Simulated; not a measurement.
# Al(111) / 5.0 Å / 5 layers Pd(111) / 4.5 Å / Al(111) under bias, part 2 of 2

Does scattering inside the middle film matter for Al(111) / 5.0 Å / 5 layers Pd(111) / 4.5 Å / Al(111)?

unnamed code; plane-wave DFT, PBE, PAW files; density and current solved under bias between two reservoirs (Landauer), atoms on ideal sites; PAW set soft_1.

So far. Step 2 (With a voltage probe of 25 meV): The biased cycles converged, and the potential of a lead differs from one period to the next by at most 14 meV, within some hundredths of an eV as wanted.

## Step 3: Coherent transport alone

The probe is taken away, which leaves coherent transport: elastic scattering and the film's resonances stay, the loss of phase and energy in the film goes, and states bound in the film are filled by rule, by the side they lie on.

input.yaml

```yaml
crystal:
  lattice:
    - [2.862347037, 0.0, 0.0]
    - [-1.4311735185, 2.4788652485, 0.0]
    - [0.0, 0.0, 78.5367445709]
  atoms:
    - { symbol: Al, position: [0.0, 0.0, 0.0891302541] }
    - { symbol: Al, position: [0.3333333333, 0.6666666667, 0.1188882557] }
    - { symbol: Al, position: [0.6666666667, 0.3333333333, 0.1486462573] }
    - { symbol: Al, position: [0.0, 0.0, 0.1784042588] }
    - { symbol: Al, position: [0.3333333333, 0.6666666667, 0.2081622604] }
    - { symbol: Al, position: [0.6666666667, 0.3333333333, 0.237920262] }
    - { symbol: Al, position: [0.0, 0.0, 0.2676782636] }
    - { symbol: Al, position: [0.3333333333, 0.6666666667, 0.2974362652] }
    - { symbol: Al, position: [0.6666666667, 0.3333333333, 0.3271942668] }
    - { symbol: Al, position: [0.0, 0.0, 0.3569522683] }
    - { symbol: Al, position: [0.3333333333, 0.6666666667, 0.3867102699] }
    - { symbol: Pd, position: [0.6666666667, 0.3333333333, 0.4503747371] }
    - { symbol: Pd, position: [0.0, 0.0, 0.4767789802] }
    - { symbol: Pd, position: [0.3333333333, 0.6666666667, 0.5031832234] }
    - { symbol: Pd, position: [0.6666666667, 0.3333333333, 0.5295874665] }
    - { symbol: Pd, position: [0.0, 0.0, 0.5559917096] }
    - { symbol: Al, position: [0.0, 0.0, 0.6132897301] }
    - { symbol: Al, position: [0.3333333333, 0.6666666667, 0.6430477317] }
    - { symbol: Al, position: [0.6666666667, 0.3333333333, 0.6728057332] }
    - { symbol: Al, position: [0.0, 0.0, 0.7025637348] }
    - { symbol: Al, position: [0.3333333333, 0.6666666667, 0.7323217364] }
    - { symbol: Al, position: [0.6666666667, 0.3333333333, 0.762079738] }
    - { symbol: Al, position: [0.0, 0.0, 0.7918377396] }
    - { symbol: Al, position: [0.3333333333, 0.6666666667, 0.8215957412] }
    - { symbol: Al, position: [0.6666666667, 0.3333333333, 0.8513537427] }
    - { symbol: Al, position: [0.0, 0.0, 0.8811117443] }
    - { symbol: Al, position: [0.3333333333, 0.6666666667, 0.9108697459] }
kpoints:
  mp_grid: { grid: [8, 8, 1] }
hamiltonian:
  xc: pbe
  pseudopotentials: { kind: paw, paw: { folder: soft_1 } }
scf:
  occupations: { method: fermi_dirac, width: 0.1 }
  max_iter: 80
output:
  current_voltage:
    leads: [[4, 5], [20, 21]]
    bias: [0.5]
    kmesh: [14, 14]
    de: 0.036
    electrode_ends: [10, 16]
  write_potential: true
  write_density: true
  volumetric_format: npy
```

Launch:

```sh
$ dft run input.yaml --threads 4 --pin off --max-ram 15360MiB --backend cpu --events-out ev --progress --plain --runs-dir out
```

Numbers of over 12 decimals in the logs are rounded to 6 here.

What it wrote:

```text
[...]
Crystal: 27 atoms, lattice volume = 557.247 Å³
Basis set: ecut = 420 eV, 10919 PW (Γ)
Bands: 105, of which v1, the nominal top of the filled ones, is band 78 counted from 1 (77 counted from 0)
Symmetry: 6 space group operations
[...]
k-points: 10 of 64 (time reversal used)
[...]
SCF iter   1: F=—  HF=-46735.520929 eV  |F-HF|=—  |Δ(HF+E_count)|=         —  Δρ=2.27e-1  dr2=3.20e4  ethr=3.10e-3  ⟨swp⟩=13.9  Hψ=6830  notcnv=0  defer=9
[...]
SCF iter  15: F=-46686.887218 eV  HF=-46686.887218 eV  |F-HF|=2.75e-8  |Δ(HF+E_count)|=   1.23e-8  Δρ=1.33e-6  dr2=2.99e-8  ethr=6.41e-11  ⟨swp⟩=11.0  Hψ=2184  notcnv=0
SCF 1 converged in 15 iterations: F = -46686.887218 eV  dr2 = 2.99e-8
[...]
bias +0 V, iteration  1: dr2 2.74e-1 eV, mean Fermi level 6.8479 eV
bias +0 V, iteration  2: dr2 1.67e-2 eV, mean Fermi level 6.8487 eV
bias +0 V, iteration  3: dr2 8.70e-4 eV, mean Fermi level 6.8500 eV
bias +0 V, iteration  4: dr2 4.46e-5 eV, mean Fermi level 6.8499 eV
bias +0 V, iteration  5: dr2 1.65e-5 eV, mean Fermi level 6.8498 eV
bias +0 V, iteration  6: dr2 1.22e-6 eV, mean Fermi level 6.8498 eV
bias +0 V, iteration  7: dr2 1.06e-7 eV, mean Fermi level 6.8498 eV
bias +0 V, iteration  8: dr2 2.64e-8 eV, mean Fermi level 6.8498 eV
bias +0.5 V, iteration  1: dr2 2.13e2 eV, mean Fermi level 6.9586 eV
bias +0.5 V, iteration  2: dr2 1.77e1 eV, mean Fermi level 6.9083 eV
bias +0.5 V, iteration  3: dr2 1.39e-1 eV, mean Fermi level 6.8763 eV
bias +0.5 V, iteration  4: dr2 8.15e-3 eV, mean Fermi level 6.8805 eV
bias +0.5 V, iteration  5: dr2 5.14e-4 eV, mean Fermi level 6.8810 eV
bias +0.5 V, iteration  6: dr2 3.15e-4 eV, mean Fermi level 6.8833 eV
bias +0.5 V, iteration  7: dr2 3.00e-5 eV, mean Fermi level 6.8824 eV
bias +0.5 V, iteration  8: dr2 5.20e-7 eV, mean Fermi level 6.8824 eV
bias +0.5 V, iteration  9: dr2 7.26e-7 eV, mean Fermi level 6.8824 eV
bias +0.5 V, iteration 10: dr2 7.34e-8 eV, mean Fermi level 6.8824 eV
transmission: 120 of 1176 steps passed
transmission: 242 of 1176 steps passed
[...]
transmission: 1176 of 1176 steps passed
[...]
SCF converged after 15 iterations
Free energy (F): -46686.887218 eV
[...]
Internal energy: -46686.259522 eV  (E = F + TS)
E sigma→0 (E₀):  -46686.573370 eV
Entropy (-TS):   -0.627696 eV (-23.248 meV/atom)
Fermi energy:    6.838534 eV
[...]
--- Band table (eV; the first three rows and the last of 10) ---
  k-point 0: bands = [... 74 lower, 6.4639, 6.5110, 6.6043, 6.9246, 6.9246, 7.5253, 7.8154, 8.1469, ... 23 higher]
  k-point 1: bands = [... 74 lower, 6.4942, 6.8236, 6.9109, 6.9599, 7.3081, 8.1093, 8.2268, 8.8618, ... 23 higher]
  k-point 2: bands = [... 74 lower, 6.9352, 7.0399, 7.7630, 7.8040, 8.4944, 8.6387, 8.7576, 9.0626, ... 23 higher]
  k-point 9: bands = [... 74 lower, 6.0233, 6.0548, 6.2183, 6.2201, 6.3101, 6.3107, 6.3608, 6.3856, ... 23 higher]
--- Current–voltage curve ---
[...]
electrodes : end at 30.37 and 48.17 Å
  density    : 147 bands, filled at a thermal energy of 1.000e-1 eV; current at 300 K
[...]
At 0 V the conductance is 3.0729e-6 S, 4.3309e13 S/m².
  At 0.5 V, more electrons lie in bound states, which couple to no lead and are filled by their side, than have moved since 0 V: before a thin film that holds them the field can be low. See output.current_voltage.electrode_ends.
```

Wall time 3.2 min (4 threads of Arm Neoverse V1, shared host); peak memory 2.1 GiB; 12 min of CPU time.

Numbers from this step:

```
conductance at 0 V                        : 4.33e13 S/m²
conductance at 0 V per cell               : 0.03966 G₀
current at 0.5 V                          : 1.74e-6 A
voltage drop at 0.5 V                     : 0.4871 V
I/V at the lowest positive bias, per cell : 0.04490 G₀
```

Cell area 7.095 Å². Current through one cell, I against bias:

| bias (V) | current through one cell, I (μA) |
| --- | --- |
| 0.000 | 0 |
| 0.500 | 1.74 |

Curves for up to five of the biases; the window between the two Fermi levels is ±V/2. The transmission per spin, zone mean by energy, zero at the mean Fermi level; read off at these points:

| energy (eV) | 0 V | 0.5 V |
| --- | --- | --- |
| -0.540 | - | 0.0279 |
| -0.504 | - | 0.0132 |
| -0.468 | - | 0.0218 |
| -0.432 | - | 0.0457 |
| -0.396 | - | 0.0927 |
| -0.360 | - | 0.0410 |
| -0.324 | - | 0.0326 |
| -0.288 | 0.0176 | 0.0294 |
| -0.252 | 0.0356 | 0.0496 |
| -0.216 | 0.0688 | 0.0341 |
| -0.180 | 0.0692 | 0.0267 |
| -0.144 | 0.0372 | 0.0757 |
| -0.108 | 0.0345 | 0.0464 |
| -0.072 | 0.0360 | 0.0259 |
| -0.036 | 0.0582 | 0.0234 |
| 0.000 | 0.0319 | 0.0348 |
| 0.036 | 0.0342 | 0.0690 |
| 0.072 | 0.0688 | 0.0786 |
| 0.108 | 0.0240 | 0.0565 |
| 0.144 | 0.0273 | 0.0554 |
| 0.180 | 0.0613 | 0.0469 |
| 0.216 | 0.0513 | 0.0458 |
| 0.252 | 0.0910 | 0.0451 |
| 0.288 | 0.0726 | 0.0424 |
| 0.324 | - | 0.0822 |
| 0.360 | - | 0.0430 |
| 0.396 | - | 0.0424 |
| 0.432 | - | 0.0399 |
| 0.468 | - | 0.0344 |
| 0.504 | - | 0.0288 |
| 0.540 | - | 0.0273 |

Open channels of the leads at 0 V, zone mean against energy, zero at the Fermi level:

| energy (eV) | channels left | channels right |
| --- | --- | --- |
| -0.288 | 1.20 | 1.20 |
| -0.252 | 1.26 | 1.26 |
| -0.216 | 1.26 | 1.26 |
| -0.180 | 1.26 | 1.26 |
| -0.144 | 1.29 | 1.29 |
| -0.108 | 1.35 | 1.35 |
| -0.072 | 1.35 | 1.35 |
| -0.036 | 1.44 | 1.44 |
| 0.000 | 1.38 | 1.38 |
| 0.036 | 1.38 | 1.38 |
| 0.072 | 1.38 | 1.38 |
| 0.108 | 1.32 | 1.32 |
| 0.144 | 1.35 | 1.35 |
| 0.180 | 1.41 | 1.41 |
| 0.216 | 1.38 | 1.38 |
| 0.252 | 1.44 | 1.44 |
| 0.288 | 1.44 | 1.44 |

Table of Hartree potential energy less that at 0 V, planar mean, 0.5 V by z:

| z (Å) | Hartree potential energy less that at 0 V, planar mean, 0.5 V (eV) |
| --- | --- |
| 0 | 0.0192 |
| 5 | 0.258 |
| 10 | 0.282 |
| 15 | 0.279 |
| 20 | 0.277 |
| 25 | 0.277 |
| 30 | 0.276 |
| 35 | -0.169 |
| 40 | -0.171 |
| 45 | -0.137 |
| 50 | -0.211 |
| 55 | -0.211 |
| 60 | -0.208 |
| 65 | -0.220 |
| 70 | -0.214 |
| 75 | -0.152 |

The conductance at 0 V is 4.3e13 S/m², 3.5 % under the 4.5e13 S/m² of the last finished run.

## Step 4: What came out

| Item | Value |
| --- | --- |
| conductance at 0 V, with the probe | 4.5e13 S/m² |
| current density at 0.5 V, with the probe | 2.47e13 A/m² |
| voltage drop at 0.5 V, with the probe | 0.486 V |

**Reading.** With the voltage probe the junction passes 2.5e13 A/m² at 0.5 V and has a conductance of 4.5e13 S/m² at 0 V. With 0.041 G0 per surface cell the junction is in the tunnelling regime. 97.1 % of the bias falls between the cuts in the two leads at 0.5 V, the rest at the reservoirs. On every other k-point the current with the probe differs by up to 3.1 % (at 0.5 V), a sign, though no proof, that the mesh serves. On every other k-point the current without the probe differs by up to 22 % (at 0.5 V), so the mesh isn't converged. With the voltage probe the current at 0.5 V is 1.01 times that of coherent transport alone, a difference no larger than the currents' own change on the half mesh. Pd(111) is stretched by 4.1 % in plane to fit Al(111), at its own atomic volume.

[Logs are printed without paths, hosts, clocks, repeated set-up lines and the standing remarks that a program may print on its own settings, such as how far it seeks lower states.]

[Hosts, paths, dates, database ids (printed as entryN), source tags and the programs' standing remarks are cut or masked in the printed files.]
